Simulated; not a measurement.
## SiSO (1T monolayer (Janus)): band edges against the vacuum level

Aim: where the band edges of SiSO (1T monolayer (Janus)) lie below the vacuum, level by level.

Method: density functionals and G0W0, plane waves, PAW, Coulomb interaction cut off across the vacuum.

## (1) The structure

The cell holds 3 atoms: 1 Si, 1 O and 1 S. Cell: a = 2.982 Å, b = 2.982 Å, c = 27.700 Å, α = 90.0°, β = 90.0°, γ = 120.0°. Vacuum lies along c.

Coordinates:

```cif
data_structure
_symmetry_space_group_name_H-M 'P 1'
_symmetry_Int_Tables_number 1
_cell_length_a 2.9816
_cell_length_b 2.9816
_cell_length_c 27.7000
_cell_angle_alpha 90.000
_cell_angle_beta 90.000
_cell_angle_gamma 120.000
_cell_volume 213.26
loop_
_atom_site_label
_atom_site_type_symbol
_atom_site_fract_x
_atom_site_fract_y
_atom_site_fract_z
_atom_site_occupancy
Si1 Si 0.00000 0.00000 0.50913 1
O2 O 0.33333 0.66667 0.54040 1
S3 S 0.66667 0.33333 0.45960 1
```

The structure was relaxed with PBEsol. The runs that relaxed it are not among those shown. The Coulomb interaction is cut off across the vacuum.

## (2) PBEsol, 9×9×1 mesh

Levels along a band path, at the cheap level, show where the edges lie and whether the meshes to come will hold them.

This step: DFT, PBEsol, plane waves, PAW; PAW set soft_1.

input.yaml reads:

```yaml
crystal:
  lattice:
    - [2.9816107688, 0.0, 0.0]
    - [-1.4908053844, 2.58215067, 0.0]
    - [0.0, 0.0, 27.7]
  atoms:
    - { symbol: Si, position: [0.0, 0.0, 0.509127614] }
    - { symbol: O, position: [0.3333333333, 0.6666666667, 0.540403649] }
    - { symbol: S, position: [0.6666666667, 0.3333333333, 0.459596351] }
  periodic: [true, true, false]
kpoints:
  mp_grid: { grid: [9, 9, 1] }
  band_path:
    path:
      - [0, 0, 0]
      - [0.5, 0, 0]
      - [0.3333333333333, 0.3333333333333, 0]
      - [0, 0, 0]
    npoints: 10
hamiltonian:
  xc: pbesol
  pseudopotentials: { kind: paw, paw: { folder: soft_1 }, xc_functional: pbe }
scf:
  occupations: { method: fermi_dirac, width: 0.02 }
  n_extra_bands: 5
output:
  eigenvalues: true
  forces: true
  stress: true
  write_density: true
  write_potential: true
  elf: true
  volumetric_format: npy
```

Started as:

```
> dft run input.yaml --threads 4 --pin off --max-ram 17510MiB --backend cpu --events-out ev --progress --plain --runs-dir out
```

Numbers of over 12 decimals in the logs are rounded to 6 here.

Log:

```text
scf.n_extra_bands = 5 over 8 filled bands (N_el = 16.0): the run solves 13 bands
Engine: dft, aarch64-unknown-linux-gnu
Pseudopotentials: kind: paw
Pseudopotential: Si, paw, valence charge 4, recommended cutoff 420 eV (normal), soft_1/Si.paw
Pseudopotential: O, paw, valence charge 6, recommended cutoff 420 eV (normal), soft_1/O.paw
Pseudopotential: S, paw, valence charge 6, recommended cutoff 420 eV (normal), soft_1/S.paw
Functional definition: PBEsol
  exchange = pbesol_x
  correlation = pbesol_c
Crystal: 3 atoms, lattice volume = 213.261 Å³
Basis set: ecut = 420 eV, 4077 PW (Γ), exchange–correlation on 40×40×384 points (8 copies of the dense FFT grid, shifted against one another)
Bands: 13, of which v1, the nominal top of the filled ones, is band 8 counted from 1 (7 counted from 0)
Symmetry: 6 space group operations
Space group: P3m1 (ITA 156), of the structure as read, at distance tolerance 6.0e-5 Å
k-points: 12 of 81 (time reversal used)
Non-local potential: Si, projectors of the file, l = 0: 2, l = 1: 2, l = 2: 1
Non-local potential: O, projectors of the file, l = 0: 2, l = 1: 2, l = 2: 1
Non-local potential: S, projectors of the file, l = 0: 2, l = 1: 2, l = 2: 1
PAW form: soft (Blöchl's): semilocal exchange-correlation on the pseudo side does not see the compensation charge
PAW frozen core: Si, regenerated for the run's functional, and the local potential with it (the file was generated under x = pbe(κ = 0.804, μ = 0.219515), c = pbe(β = 0.066725))
PAW frozen core: O, regenerated for the run's functional, and the local potential with it (the file was generated under x = pbe(κ = 0.804, μ = 0.219515), c = pbe(β = 0.066725))
PAW frozen core: S, regenerated for the run's functional, and the local potential with it (the file was generated under x = pbe(κ = 0.804, μ = 0.219515), c = pbe(β = 0.066725))
PAW one-centre angular grid: Si, 110 points (default); XC on 64 Gauss nodes
PAW one-centre angular grid: O, 110 points (default); XC on 64 Gauss nodes
PAW one-centre angular grid: S, 110 points (default); XC on 64 Gauss nodes
Initial density: superposition of atomic densities (neutral atoms: chi_scale 0, normalization atom)
Initial wavefunctions: pseudopotential atomic-orbital guess
Functional: x = pbesol(κ = 0.804, μ = 0.123457), c = pbesol(β = 0.046)
SCF iter   1: F=—  HF=-2069.653359 eV  |F-HF|=—  |Δ(HF+E_count)|=         —  Δρ=4.44e-2  dr2=4.36e0  ethr=3.10e-3  ⟨swp⟩=17.0  Hψ=2257  notcnv=0
preconditioner: auto → none  [insulator: Δε(μ)=2.019 eV  Ē_g=12.838 eV  σ=0.020 eV  W_gap=1.00  n_scr=14 (ndim 8)  ℏωp=9.5 eV  f_vac=0.772  D(μ)=0.00/eV (n_scr^D=0)  ε∞_Penn≈1.5]
SCF iter   2: F=—  HF=-2069.181576 eV  |F-HF|=—  |Δ(HF+E_count)|=   4.72e-1  Δρ=3.82e-2  dr2=4.92e0  ethr=3.10e-3  ⟨swp⟩=5.7  Hψ=638  notcnv=0  defer=12
SCF iter   3: F=—  HF=-2068.677110 eV  |F-HF|=—  |Δ(HF+E_count)|=   5.04e-1  Δρ=1.43e-2  dr2=1.77e0  ethr=3.10e-3  ⟨swp⟩=5.8  Hψ=574  notcnv=0  defer=12
SCF iter   4: F=—  HF=-2068.435534 eV  |F-HF|=—  |Δ(HF+E_count)|=   2.42e-1  Δρ=7.42e-3  dr2=1.35e-1  ethr=3.10e-3  ⟨swp⟩=3.8  Hψ=346  notcnv=0  defer=9
SCF iter   5: F=—  HF=-2068.417500 eV  |F-HF|=—  |Δ(HF+E_count)|=   1.80e-2  Δρ=2.48e-3  dr2=5.96e-3  ethr=8.43e-4  ⟨swp⟩=4.0  Hψ=368  notcnv=0  defer=11
SCF iter   6: F=—  HF=-2068.417380 eV  |F-HF|=—  |Δ(HF+E_count)|=   1.20e-4  Δρ=5.84e-4  dr2=3.48e-4  ethr=3.72e-5  ⟨swp⟩=3.3  Hψ=388  notcnv=0  defer=11
SCF iter   7: F=—  HF=-2068.417437 eV  |F-HF|=—  |Δ(HF+E_count)|=   5.65e-5  Δρ=1.09e-4  dr2=1.20e-5  ethr=2.18e-6  ⟨swp⟩=3.0  Hψ=307  notcnv=0  defer=11
SCF iter   8: F=—  HF=-2068.417493 eV  |F-HF|=—  |Δ(HF+E_count)|=   5.67e-5  Δρ=1.50e-5  dr2=2.29e-7  ethr=7.52e-8  ⟨swp⟩=3.2  Hψ=316  notcnv=0  defer=11
SCF iter   9: F=-2068.417494 eV  HF=-2068.417494 eV  |F-HF|=6.58e-9  |Δ(HF+E_count)|=   1.81e-7  Δρ=3.47e-6  dr2=1.11e-8  ethr=6.25e-10  ⟨swp⟩=27.4  Hψ=2097  notcnv=0
SCF 1 converged in 9 iterations: F = -2068.417494 eV  dr2 = 1.11e-8
[...]
NSCF: frozen V_eff on 31 k-points
WARN: The output density's exchange-correlation potential varies sharply where the density is thin. Do not read a vacuum level from v_tot or v_xc, or from such a field of the output density. On a cell that repeats whose density bears no net charge and no dipole along the vacuum's axis use v_es (v_loc + v_h of the components); under efield.dipole_correction with no amplitude use v_es + v_field, which holds any externa [...]
SCF converged after 9 iterations
Free energy (F): -2068.417494 eV
Harris-Foulkes:  -2068.417494 eV  (|F-HF|=6.58e-9)
Internal energy: -2068.417494 eV  (E = F + TS)
E sigma→0 (E₀):  -2068.417494 eV
Fermi energy:    -4.785922 eV
--- Per-component energies (eV) ---
  E_band       = -215.163416
  E_kinetic    = 322.815004
  E_local      = -17492.470099  (includes V_loc(G=0)·N_el)
  E_nonlocal   = 107.317594
  E_hartree    = 8562.960790
  E_xc         = -217.153661
  E_vxc        = -224.579949  (∫ρ·V_xc dr)
  E_paw        = -1246.583706  (= ΣΔE_a)
  E_vpaw       = -54.166319  (= ΣTr[D̂ρ^β])
  E_aug_tail   = 0.000802  (compensation charges beyond the density's cutoff)
  E_ewald      = 7894.566984
  E_core_change = 0.128798  (= ΣΔE_core)
  E_smearing   = -0.000000  (= −TS)
  E_closure    = -0.000000  (closes the sum)
  Σ components = -2068.417494   (vs F -2068.417494, Δ=0.00e0)
--- Forces (eV/Å), atoms counted from 1 ---
  atom   1  Si     0.00000000    -0.00000000    -0.00043223
  atom   2  O      0.00000000     0.00000000     0.00009136
  atom   3  S      0.00000000    -0.00000000     0.00027295
  max |Σ_I F_I| component: 6.79e-5 eV/Å
--- 2D stress c σ (N/m, compression-positive) ---
        0.004395       0.000000       0.000000
        0.000000       0.004395       0.000000
        0.000000       0.000000       0.000000
  P = ½ c Tr σ = 0.0044 N/m
--- Band table (eV; the first three rows and the last of 12) ---
  k-point 0: bands = [... 4 lower, -10.1612, -8.4532, -5.3861, -5.3861, -4.1996, -0.5494 (-0.5549°), -0.0189, 0.4363, ... 1 higher]
  k-point 1: bands = [... 4 lower, -10.3199, -8.2665, -6.6796, -5.6530, -3.5941, -0.3507 (-0.3539°), 0.0023 (0.0001°), 0.3354, ... 1 higher]
  k-point 2: bands = [... 4 lower, -10.6899, -8.9220, -8.0048, -6.2149, -2.6246, -0.9863 (-0.9863°), 0.2166 (0.2160°), 1.0501, ... 1 higher]
  k-point 11: bands = [... 4 lower, -12.1940, -11.5200, -8.4983, -7.7120, -2.0045, 0.0858, 1.5504, 2.3872, ... 1 higher]
  ° read free of the cell's end (the report's vacuum.weakly_bound_levels)
```

Elapsed: 3.8 s, on 4 threads of Arm Neoverse V1, shared host; peak memory 0.42 GiB; 13 s of CPU time.

Numbers from this step:

```
filled bands                    : 8
gap                             : 1.186 eV
valence top at                  : Γ
conduction bottom at            : Γ
least direct gap                : 1.186 eV
cell height                     : 27.70 Å
thickness between outer atoms   : 2.238 Å
ionisation potential (top face) : 5.589 eV
electron affinity (top face)    : 4.402 eV
```

The gap is direct, at Γ.

The planar mean of the electrostatic potential energy by height above the sheet's middle:

height above the sheet's middle (Å), planar mean of the electrostatic potential energy (eV) and a bar from the least value:
```
       -8       -0.2 #############################
       -7       -0.2 #############################
       -6       -0.2 #############################
       -5       -0.2 #############################
       -4       -0.2 #############################
       -3       -0.3 #############################
       -2       -3.8 #######################
       -1      -16.1 #
        0      -16.5 
        1      -16.6 
        2       -1.0 ############################
        3        0.2 ##############################
        4        0.2 ##############################
        5        0.2 ##############################
        6        0.2 ##############################
        7        0.2 ##############################
        8        0.2 ##############################
```

## (3) r2SCAN, 9×9×1 mesh

r2SCAN sits between gradient functionals and hybrids in what it does to gaps, at little more than semilocal cost.

This step: DFT, r2SCAN, plane waves, PAW; PAW set soft_1.

input.yaml reads:

```yaml
crystal:
  lattice:
    - [2.9816107688, 0.0, 0.0]
    - [-1.4908053844, 2.58215067, 0.0]
    - [0.0, 0.0, 27.7]
  atoms:
    - { symbol: Si, position: [0.0, 0.0, 0.509127614] }
    - { symbol: O, position: [0.3333333333, 0.6666666667, 0.540403649] }
    - { symbol: S, position: [0.6666666667, 0.3333333333, 0.459596351] }
  periodic: [true, true, false]
kpoints:
  mp_grid: { grid: [9, 9, 1] }
  band_path:
    path: [[0.0, 0.0, 0.0], [0.5, 0.0, 0.0], [0.3333333333, 0.3333333333, 0.0]]
    npoints: 1
hamiltonian:
  xc: r2scan
  pseudopotentials: { kind: paw, paw: { folder: soft_1 } }
scf:
  occupations: { method: fixed }
  n_extra_bands: 5
output:
  eigenvalues: true
  forces: true
  stress: true
```

Log:

```text
[...]
Crystal: 3 atoms, lattice volume = 213.261 Å³
Basis set: ecut = 500 eV, 5513 PW (Γ), exchange–correlation on 96×96×864 points (64 copies of the dense FFT grid, shifted against one another)
Bands: 13, of which v1, the nominal top of the filled ones, is band 8 counted from 1 (7 counted from 0)
Symmetry: 6 space group operations
[...]
k-points: 12 of 81 (time reversal used)
[...]
SCF iter   1: F=—  HF=-2115.383246 eV  |F-HF|=—  |Δ(HF+E_count)|=         —  Δρ=4.66e-2  dr2=4.75e0  dr2_τ=3.46e-1  ethr=3.10e-3  ⟨swp⟩=9.9  Hψ=1365  notcnv=0  defer=36
[...]
SCF iter  10: F=-2114.486014 eV  HF=-2114.486014 eV  |F-HF|=3.88e-9  |Δ(HF+E_count)|=   1.27e-8  Δρ=1.00e-6  dr2=5.41e-9  dr2_τ=2.43e-10  ethr=6.25e-10  ⟨swp⟩=24.6  Hψ=2260  notcnv=0
SCF 1 converged in 10 iterations: F = -2114.486014 eV  dr2 = 5.41e-9
[...]
NSCF: frozen V_eff on 3 k-points
SCF converged after 10 iterations
Free energy (F): -2114.486014 eV
[...]
Internal energy: -2114.486014 eV  (E = F + TS)
E sigma→0 (E₀):  -2114.486014 eV
Fermi energy:    -5.576621 eV
[...]
--- Forces (eV/Å), atoms counted from 1 ---
  atom   1  Si    -0.00000000    -0.00000000    -0.06403911
  atom   2  O     -0.00000000     0.00000000    -0.15297382
  atom   3  S      0.00000000    -0.00000000     0.21699049
  max |Σ_I F_I| component: 2.24e-5 eV/Å
--- 2D stress c σ (N/m, compression-positive) ---
        0.318433       0.000000       0.000000
        0.000000       0.318433       0.000000
        0.000000       0.000000       0.000000
  P = ½ c Tr σ = 0.3184 N/m
--- Band table (eV; the first three rows and the last of 12) ---
  k-point 0: bands = [... 4 lower, -10.5637, -8.7909, -5.5766, -5.5766, -3.8201, -0.2036 (-0.2368°), 0.2229, 0.6088, ... 1 higher]
  k-point 1: bands = [... 4 lower, -10.7225, -8.6091, -6.8814, -5.8557, -3.2081, 0.0173 (-0.0029°), 0.3615, 0.5793, ... 1 higher]
  k-point 2: bands = [... 4 lower, -11.0950, -9.1991, -8.3438, -6.4440, -2.2145, -0.5948 (-0.5948°), 0.6467 (0.6429°), 1.2940, ... 1 higher]
  k-point 11: bands = [... 4 lower, -12.5705, -11.9077, -8.8457, -8.0149, -1.6548, 0.4619, 2.1940, 2.9885, ... 1 higher]
  ° read free of the cell's end (the report's vacuum.weakly_bound_levels)
```

Run time: 5.6 s. Hardware: 4 threads; peak memory 0.86 GiB.

Numbers from this step:

* gap: 1.756 eV
* valence top at: Γ
* conduction bottom at: Γ
* least direct gap: 1.756 eV
* cell height: 27.70 Å
* thickness between outer atoms: 2.238 Å
* ionisation potential (top face): 5.749 eV
* electron affinity (top face): 3.993 eV

The gap stands +0.57 eV against PBEsol.

## (4) HSE06, 6×6×1 mesh

HSE06 mixes in a quarter of exact exchange at short range. Exchange couples all pairs of k points, which makes a full band path dear, so levels are read on the mesh and at chosen points.

This step: DFT, HSE06, plane waves, PAW; PAW set soft_1.

input.yaml, as its differences from that of step 3:

```diff
@@ -11,3 +11,3 @@
 kpoints:
-  mp_grid: { grid: [9, 9, 1] }
+  mp_grid: { grid: [6, 6, 1] }
   band_path:
@@ -16,3 +16,3 @@
 hamiltonian:
-  xc: r2scan
+  xc: hse06
   pseudopotentials: { kind: paw, paw: { folder: soft_1 } }
@@ -21,5 +21,4 @@
   n_extra_bands: 5
+  convergence: { dr2_threshold: 1.0e-10 }
 output:
   eigenvalues: true
-  forces: true
-  stress: true
```

Log:

```text
[...]
davidson cushion auto → on  (no smearing: the cushion is to keep the highest requested band from converging to the state above it; pin scf.eigensolver.cushion to override)
Crystal: 3 atoms, lattice volume = 213.261 Å³
Basis set: ecut = 420 eV, 4077 PW (Γ)
Bands: 13, of which v1, the nominal top of the filled ones, is band 8 counted from 1 (7 counted from 0)
Symmetry: 6 space group operations
[...]
k-points: 7 of 36 (time reversal used)
[...]
k-point 0: bands = [... 4 lower, -11.2671, -9.4994, -5.9666, -5.9666, -3.6682, -0.4785, 0.0469, 0.4268, ... 1 higher]
  k-point 1: bands = [... 4 lower, -11.6179, -9.1877, -8.5061, -6.5425, -2.4314, -0.0989, 0.2067, 0.7207, ... 1 higher]
  k-point 2: bands = [... 4 lower, -12.2334, -11.1216, -8.9092, -7.4285, -2.6196, 0.1251, 0.7598, 2.2316, ... 1 higher]
  k-point 6: bands = [... 4 lower, -13.4761, -12.6561, -9.5843, -8.5071, -1.3576, 0.7544, 2.5270, 3.2684, ... 1 higher]
  the weakly bound empty levels are not read free of the cell's end (exact_exchange)
[key lines of the parts left out:]
Free energy (F): -2107.001688 eV
Fermi energy:    -5.966599 eV
```

Elapsed: 35 s, on 4 threads; peak memory 1.1 GiB.

This step gave:

```
gap                             : 2.298 eV
valence top at                  : Γ
conduction bottom at            : Γ
least direct gap                : 2.298 eV
ionisation potential (top face) : 6.177 eV
electron affinity (top face)    : 3.879 eV
```

The gap stands +1.11 eV against PBEsol.

## (5) PBE0, 6×6×1 mesh

PBE0 keeps its quarter of exact exchange at all distances, which suits crystals with ε∞ near 4 best.

This step: DFT, PBE0, plane waves, PAW; PAW set soft_1.

input.yaml, as its differences from that of step 4:

```diff
@@ -16,3 +16,3 @@
 hamiltonian:
-  xc: hse06
+  xc: pbe0
   pseudopotentials: { kind: paw, paw: { folder: soft_1 } }
@@ -21,3 +21,2 @@
   n_extra_bands: 5
-  convergence: { dr2_threshold: 1.0e-10 }
 output:
```

Log:

```text
[...]
Crystal: 3 atoms, lattice volume = 213.261 Å³
Basis set: ecut = 420 eV, 4077 PW (Γ)
Bands: 13, of which v1, the nominal top of the filled ones, is band 8 counted from 1 (7 counted from 0)
Symmetry: 6 space group operations
[...]
k-points: 7 of 36 (time reversal used)
[...]
k-point 0: bands = [... 4 lower, -11.6596, -9.9055, -6.3421, -6.3421, -3.3114, -0.2964, 0.1995, 0.5307, ... 1 higher]
  k-point 1: bands = [... 4 lower, -12.0142, -9.5905, -8.9045, -6.9202, -2.0627, 0.1753, 0.4832, 0.8649, ... 1 higher]
  k-point 2: bands = [... 4 lower, -12.6337, -11.5356, -9.3092, -7.8120, -2.2571, 0.4897, 1.1150, 2.4086, ... 1 higher]
  k-point 6: bands = [... 4 lower, -13.9029, -13.0748, -9.9897, -8.9006, -0.9806, 1.1273, 2.9172, 3.6519, ... 1 higher]
  the weakly bound empty levels are not read free of the cell's end (exact_exchange)
[key lines of the parts left out:]
Free energy (F): -2107.460639 eV
Fermi energy:    -6.342112 eV
```

Wall time 38 s (4 threads); peak memory 1.1 GiB; 2.2 min of CPU time.

Numbers from this step:

* gap: 3.031 eV
* valence top at: Γ
* conduction bottom at: Γ
* least direct gap: 3.031 eV
* ionisation potential (top face): 6.557 eV
* electron affinity (top face): 3.527 eV

The gap stands +1.84 eV against PBEsol.

## (6) G0W0@PBEsol, 75 bands, 6×6×1 mesh

Now the one-shot GW correction: screening in the RPA, then the self-energy of the levels asked for. This step takes PAW set soft_1 files.

This step: G0W0 on PBEsol, plane waves, PAW; PAW set soft_1.

input.yaml reads:

```yaml
crystal:
  lattice:
    - [2.9816107688, 0.0, 0.0]
    - [-1.4908053844, 2.58215067, 0.0]
    - [0.0, 0.0, 27.7]
  atoms:
    - { symbol: Si, position: [0.0, 0.0, 0.509127614] }
    - { symbol: O, position: [0.3333333333, 0.6666666667, 0.540403649] }
    - { symbol: S, position: [0.6666666667, 0.3333333333, 0.459596351] }
  periodic: [true, true, false]
kpoints:
  mp_grid: { grid: [6, 6, 1] }
hamiltonian:
  xc: pbesol
  pseudopotentials: { kind: paw, paw: { folder: soft_1 }, xc_functional: pbe }
scf:
  occupations: { method: fixed }
gw:
  n_empty_bands: 67
  ecut_chi: 27.0
  qp_bands: [v2, c2]
  qp_kpoints: band_edges
  screening: { model: contour_deformation }
```

Log:

```text
[...]
Crystal: 3 atoms, lattice volume = 213.261 Å³
Basis set: ecut = 420 eV, 4077 PW (Γ)
Bands: 12, of which v1, the nominal top of the filled ones, is band 8 counted from 1 (7 counted from 0)
Symmetry: 6 space group operations
[...]
k-points: 7 of 36 (time reversal used)
[...]
1    10     -0.5948    -7.7760    -3.4566   -12.8309  0.8018     1.0376     1.0036  root
[...]
6     7     -8.4943   -23.2424     4.1374   -18.1862  0.7609    -9.4437    -9.4131  root
     6     8     -7.7042   -19.8732     2.8899   -16.4062  0.7779    -8.2887    -8.2812  root
     6     9     -1.9998   -10.5694    -3.5466   -15.8254  0.7891    -0.2341    -0.2904  root
     6    10      0.0908    -8.2280    -3.7237   -13.5716  0.7861     1.7424     1.7108  root
[key lines of the parts left out:]
SCF converged after 9 iterations
Free energy (F): -2068.401446 eV
Fermi energy:    -5.375410 eV
```

Run time: 8 s. Hardware: 4 threads; peak memory 0.57 GiB.

Numbers from this step:

| Property | Result |
| --- | --- |
| bands summed | 75 |
| plane waves in the screening matrix | 77 |
| G0W0 gap on the mesh | 2.708 eV |
| k of the valence top | 0, 0, 0 |
| k of the conduction bottom | 0, 0, 0 |
| starting gap on the mesh | 1.179 eV |
| least direct G0W0 gap on the computed points | 2.708 eV |

The gap on the mesh goes from 1.18 eV to 2.71 eV, a correction of +1.53 eV. Between the two edge states, bare exchange in place of the xc potential would open the gap by 6.97 eV, and correlation takes back 5.44 eV.

(Continued in part 2 of 2.)

[Paths, hosts, dates, memory and timing lines, banners, echoed tables and standing remarks are left out of the program output.]

[Logs are printed without paths, hosts, clocks, repeated set-up lines and the standing remarks that a program may print on its own settings, such as how far it seeks lower states.]

[Runs of the session that timed out or met a known fault of the program may be left out.]

[Cells called generated may have been cut or substituted from an entry of the Crystallography Open Database or the Materials Project.]

[Hosts, paths, dates, database ids (printed as entryN), source tags and the programs' standing remarks are cut or masked in the printed files.]
